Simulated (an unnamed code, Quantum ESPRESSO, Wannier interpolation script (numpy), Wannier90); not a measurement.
# 1T CrI2 monolayer: anomalous Hall and Nernst conductivities from Wannier functions, part 3 of 3

Wanted: a Wannier model of 1T CrI2 monolayer with spin–orbit coupling, checked against the run, and its Hall response.

Quantum ESPRESSO and Wannier90; PBE with U = 3.5 eV on Cr, plane waves, spinors with spin–orbit coupling; Wannier interpolation.

So far. Step 4 (Self-consistent run): The run ends ferromagnetic, in the typed pattern.

## 11. Sums over the zone

Level of this step: Wannier interpolation of PBE+U plane-wave DFT on spinors with spin-orbit coupling, PseudoDojo norm-conserving fully relativistic potentials; rigid bands, intrinsic parts; majority spin along the axis (Wannier interpolation script (numpy)).

The Berry curvature peaks sharply where spin–orbit coupling splits states near the Fermi energy, so the sum is repeated on finer meshes, and a temperature smooths the occupation step.

A script takes Wannier90's subspace and gauge as they are, with no iterations of its own, and reads the exact spin matrices. Pairs of states closer than 0.02 eV are damped in the spin and orbital sums (the key broadening serves the optics alone). Meshes are rounded to multiples of the Wannier mesh, and the results are averaged over the point group, which imposes its zeros and equalities. The cell holds 16.2 Å along the normal, vacuum included. Logs give S/cm of that cell; tables and results give the sheet's conductance, and components with a current or field along the normal have no meaning. The axis is that of the majority spin, which the programs print as a positive magnetization.

File berry.in:

```
seed = w
model = wannier90
reduce_mesh = true
fermi_energy = -0.57089
temperature = 100
threads = 4
electrons = 20
moments = 0.000 0.000 3.934  0.000 -0.000 -0.110  0.000 -0.000 -0.110
meshes = 44 44 1  96 96 1  144 144 1
outer_window = -14.1 15.84
frozen_window = -14.1 2.43
broadening = 0.05
plane = -0.5 -0.5 -0.0  1 0 0  0 1 0
plane_points = 61
node_window = 0.2
node_mesh = 14
```

Command:

```
$ python berry.py berry.in
```

Log:

```text
Wannier interpolation of Berry-phase quantities

 bands 94, functions 28, k-points 16 (4 4 1), neighbours 8
 states in the outer window: 89 to 93; frozen: 21 to 23
 subspace: Omega_I = 33.2339 A^2 [...]; least singular value of the projections 3.43e-01; [...]; share on the trial orbitals 0.9615
 total spread 44.7819 A^2
   n      centre (A)                     spread (A^2)
   1    0.0000    0.0000    8.1050     3.2669
   2    0.0000    0.0000    8.1050     2.8153
   3    0.0000    0.0000    8.1050     0.7627
   4    0.0000    0.0000    8.1050     0.8092
   5    0.0000    0.0000    8.1050     0.7401
   6    0.0000    0.0000    8.1050     0.7834
[...]
sums are averaged over 12 operations of the point group (6 with time reversal)
 Fermi level of the model for 20 electrons at 100 K: -0.4681 eV (+103 meV from the typed one)
 model ready after 1 s

 anomalous Hall conductivity at the Fermi level (S/cm)
   mesh            T = 0: yz          zx          xy    |  T: yz          zx          xy       seconds   points summed
   44   44    1          0.0         0.0        -4.2  |         0.0         0.0        -3.1       0.7      1936
   96   96    1          0.0         0.0        -5.4  |         0.0         0.0        -3.1       0.4       976
  144  144    1          0.0         0.0        -5.2  |         0.0         0.0        -3.0       0.7      2032
 mesh 44 44 1: spin Hall z:xy x:yz y:zx       3.6       1.1      -2.8; orbital      60.2     -23.6     -28.3; Nernst   0.000   0.000  -0.098
 mesh 96 96 1: spin Hall z:xy x:yz y:zx       3.7       1.1      -2.8; orbital      60.1     -23.6     -28.3; Nernst   0.000   0.000  -0.101
 mesh 144 144 1: spin Hall z:xy x:yz y:zx       3.6       1.1      -2.8; orbital      60.1     -23.6     -28.3; Nernst   0.000   0.000  -0.100
 largest part removed by the averaging on the shifted mesh 44 44 1 (noise of model and mesh): ahc 0, shc 0, ohc 0

 at the Fermi level, T = 100 K: states below 20.000, density of states 0.580 /eV a cell
 anomalous Nernst conductivity yz zx xy (A/(m K)):     0.000     0.000    -0.100
 plasma energies xx yy zz (eV):    0.306    0.306    0.000
 spin moment of the model (muB):    0.000    0.000    4.010
 orbital moment about the atoms (muB):   0.0000   0.0000  -0.0409
 spin Hall conductivity ((hbar/e) S/cm); rows current, columns field
   x         2.0        0.0        0.0
             0.0       -2.0        1.1
             0.0        2.8        0.0
   y         0.0       -2.0       -1.1
            -2.0        0.0        0.0
            -2.8        0.0        0.0
   z         0.0        3.6        0.0
            -3.6        0.0        0.0
             0.0        0.0        0.0
 orbital (atom-centred) Hall conductivity ((hbar/e) S/cm); rows current, columns field
   x       -14.8        0.0        0.0
             0.0       14.8      -23.6
             0.0       28.3        0.0
   y         0.0       14.8       23.6
            14.8        0.0        0.0
           -28.3        0.0        0.0
   z         0.0       60.1        0.0
           -60.1        0.0        0.0
             0.0        0.0        0.0
[...]
curvature map on 61 x 61 points: largest |Omega| x y z (A^2)        1.6        1.8       14.0

 touching points of neighbouring bands within 0.2 eV: 0 found (0 s; the search isn't exhaustive)
    k (fractional)              lower band  E-EF (eV)  Chern number

 done after 4 s
```

Run time: 4.3 s. Hardware: 4 threads of Arm Neoverse V2, shared host; peak memory 0.14 GiB.

Counting electrons on the dense mesh moves the Fermi energy by +103 meV from the typed one; the mesh and smearing of the self-consistent run and the miss of the model all enter. All sums of the script use the moved value.

The model follows the run's bands within 1.5 eV of the Fermi energy to 18 meV r.m.s. and 74 meV at worst, inside the 50 and 400 meV that were set as limits.

On the meshes from coarse to fine the Hall conductance at 100 K reads -0.013, -0.013 and -0.013 e²/h. The value is small.

On the meshes from coarse to fine the spin Hall component z:xy at 100 K reads 0.015, 0.015 and 0.015 (hbar/e) e²/h. The value is small.

T = 100 K, mesh [144, 144, 1]. Anomalous Hall conductivity, xy against shift of the Fermi energy, zero at the neutral filling:

| shift of the Fermi energy (eV) | anomalous Hall conductivity, xy (e²/h) |
| --- | --- |
| -1.50 | 0.292 |
| -1.40 | -0.151 |
| -1.35 | -0.216 |
| -1.25 | -0.091 |
| -1.20 | -0.036 |
| -1.10 | 0 |
| -1.00 | 0 |
| -0.95 | 0 |
| -0.85 | -0.025 |
| -0.75 | -0.016 |
| -0.70 | -0.066 |
| -0.60 | -0.104 |
| -0.55 | -0.126 |
| -0.45 | -0.156 |
| -0.35 | -0.165 |
| -0.30 | -0.163 |
| -0.20 | -0.144 |
| -0.10 | -0.097 |
| -0.05 | -0.062 |
| 0.00 | -0.013 |
| 0.05 | 0.148 |
| 0.10 | 0.232 |
| 0.20 | 0.026 |
| 0.30 | 0 |
| 0.35 | 0 |
| 0.45 | 0 |
| 0.55 | 0 |
| 0.60 | 0 |
| 0.70 | 0 |
| 0.75 | 0 |
| 0.85 | 0 |
| 0.95 | 0 |
| 1.00 | 0 |
| 1.10 | 0 |
| 1.20 | 0 |
| 1.25 | 0 |
| 1.35 | 0 |
| 1.40 | 0 |
| 1.50 | 0 |

Bands and moments of 0 K. Anomalous Nernst conductivity, xy against T:

| T (K) | anomalous Nernst conductivity, xy (nA/K) |
| --- | --- |
| 50 | -0.057 |
| 100 | -0.162 |
| 150 | -0.271 |
| 200 | -0.365 |
| 300 | -0.49 |
| 400 | -0.541 |
| 500 | -0.553 |

T = 100 K, mesh [144, 144, 1]. The spin Hall conductivity, z:xy by shift of the Fermi energy, zero at the neutral filling:

| shift of the Fermi energy (eV) | spin Hall conductivity, z:xy ((hbar/e) e²/h) |
| --- | --- |
| -1.50 | 0.546 |
| -1.35 | 0.298 |
| -1.20 | 0.025 |
| -1.05 | 0.006 |
| -0.95 | 0.006 |
| -0.80 | 0.017 |
| -0.65 | 0.056 |
| -0.50 | 0.086 |
| -0.35 | 0.095 |
| -0.20 | 0.082 |
| -0.05 | 0.04 |
| 0.00 | 0.015 |
| 0.05 | -0.065 |
| 0.20 | -0.01 |
| 0.35 | -0.002 |
| 0.50 | -0.002 |
| 0.65 | -0.002 |
| 0.80 | -0.002 |
| 0.95 | -0.002 |
| 1.05 | -0.002 |
| 1.20 | -0.002 |
| 1.35 | -0.002 |
| 1.50 | -0.002 |

The orbital current is built from atom-centred L of all projected shells; its size, and at times its sign, hang on that choice and on the model.

T = 100 K, mesh [144, 144, 1]. The orbital Hall conductivity, z:xy by shift of the Fermi energy, zero at the neutral filling:

shift of the Fermi energy (eV), orbital Hall conductivity, z:xy ((hbar/e) e²/h) and a bar from the least value:
```
    -1.50      0.519 ##############################
    -1.40     -0.045 ###########
    -1.35     -0.206 ######
    -1.25     -0.347 #
    -1.20     -0.371 #
    -1.10     -0.388 
    -1.00     -0.388 
    -0.95     -0.388 
    -0.85     -0.362 #
    -0.75     -0.315 ##
    -0.70     -0.223 #####
    -0.60     -0.126 #########
    -0.55     -0.092 ##########
    -0.45     -0.024 ############
    -0.35      0.041 ##############
    -0.30      0.074 ###############
    -0.20      0.139 #################
    -0.10      0.205 ####################
    -0.05      0.233 #####################
     0.00      0.251 #####################
     0.05      0.235 #####################
     0.10      0.103 ################
     0.20     -0.034 ############
     0.30     -0.036 ############
     0.35     -0.036 ############
     0.45     -0.036 ############
     0.55     -0.036 ############
     0.60     -0.036 ############
     0.70     -0.036 ############
     0.75     -0.036 ############
     0.85     -0.036 ############
     0.95     -0.036 ############
     1.00     -0.036 ############
     1.10     -0.036 ############
     1.20     -0.036 ############
     1.25     -0.036 ############
     1.35     -0.036 ############
     1.40     -0.036 ############
     1.50     -0.036 ############
```

Sign(Ω) log10(1 + |Ω|/Å²), Ω along z of the filled states over k along [1.0, 0.0, 0.0] and k along [0.0, 1.0, 0.0].

Values, 12 rows by 16 columns, each cell a mean:
```
 0.01 -0.16 -0.30 -0.21 -0.14 -0.26 -0.28 -0.06 -0.01 -0.24 -0.28 -0.08  0.00 -0.19 -0.27 -0.09
-0.26 -0.22 -0.27 -0.18  0.17  0.18 -0.13 -0.24 -0.21 -0.28 -0.28  0.03  0.34  0.29 -0.06 -0.28
-0.23 -0.23 -0.18 -0.11  0.31  0.66  0.47 -0.01 -0.18 -0.20 -0.23 -0.08  0.24  0.38  0.25 -0.08
-0.17  0.01  0.34  0.38  0.31  0.53  0.71  0.38  0.27  0.40  0.28 -0.04 -0.13 -0.05 -0.04 -0.14
-0.30 -0.18  0.28  0.67  0.71  0.33 -0.16 -0.25  0.18  0.73  0.69  0.29 -0.20 -0.30 -0.29 -0.29
-0.08 -0.22 -0.20  0.13  0.44  0.31 -0.80 -0.66 -0.70 -0.03  0.45  0.25 -0.15 -0.26 -0.15 -0.04
-0.04 -0.15 -0.26 -0.15  0.25  0.45 -0.03 -0.70 -0.66 -0.80  0.31  0.44  0.13 -0.20 -0.22 -0.08
-0.29 -0.29 -0.30 -0.20  0.29  0.69  0.73  0.18 -0.25 -0.16  0.33  0.71  0.67  0.28 -0.18 -0.30
-0.14 -0.04 -0.05 -0.13 -0.04  0.28  0.40  0.27  0.38  0.71  0.53  0.31  0.38  0.34  0.01 -0.17
-0.08  0.25  0.38  0.24 -0.08 -0.23 -0.20 -0.18 -0.01  0.47  0.66  0.31 -0.11 -0.18 -0.23 -0.23
-0.28 -0.06  0.29  0.34  0.03 -0.28 -0.28 -0.21 -0.24 -0.13  0.18  0.17 -0.18 -0.27 -0.22 -0.26
-0.09 -0.27 -0.19  0.00 -0.08 -0.28 -0.24 -0.01 -0.06 -0.28 -0.26 -0.14 -0.21 -0.30 -0.16  0.01
```
Columns: k along [1.0, 0.0, 0.0] from -0.5 to 0.5; rows upwards: k along [0.0, 1.0, 0.0] from -0.5 to 0.5.

## 12. Results

| Quantity | Value |
| --- | --- |
| state | ferromagnetic |
| anomalous Hall conductivity at 100 K, σ_xy | -0.013 e²/h |
| anomalous Nernst conductivity at 100 K, α_xy | -0.163 nA/K |
| spin Hall conductivity z:xy (spin:current,field) at 100 K | 0.015 (hbar/e) e²/h |
| Wannier functions | 28, miss along the path 18 meV r.m.s. near the Fermi energy |

At 100 K the intrinsic Hall conductivity of the sheet is -0.013 e²/h. The spin Hall conductivity z:xy is 0.015 (hbar/e) e²/h. A shift of the Fermi energy by ±0.1 eV moves the largest component between -0.097 and 0.232 e²/h, so doping, disorder or another functional can change it much. The curvature on the map reaches about 14 Å². In the results only the spin Hall component with the spin along the moments is given; where spin–orbit splittings are small, it also hangs on the damping of close pairs (0.02 eV here). Only the intrinsic part is computed; wherever there are carriers, scattering adds side-jump and skew parts of either sign. The typed magnetic state was kept; it was not shown to be the lowest, and a real sample may order otherwise.

[Logs and program files are shortened in this print: banners, set-up blocks, solver, clock and traceback lines can be left out without a mark of their own.]

[Logs are printed without paths, hosts, clocks, repeated set-up lines and the standing remarks that a program may print on its own settings, such as how far it seeks lower states.]

[Hosts, paths, dates, database ids (printed as entryN), source tags and the programs' standing remarks are cut or masked in the printed files.]

[Where a cell is said to come from a database of computed structures, the database is the Materials Project.]

[Lattice constants of own cells that a recipe calls measured were typed without a cited source.]

[This study's Quantum ESPRESSO runs used version 7.5.]
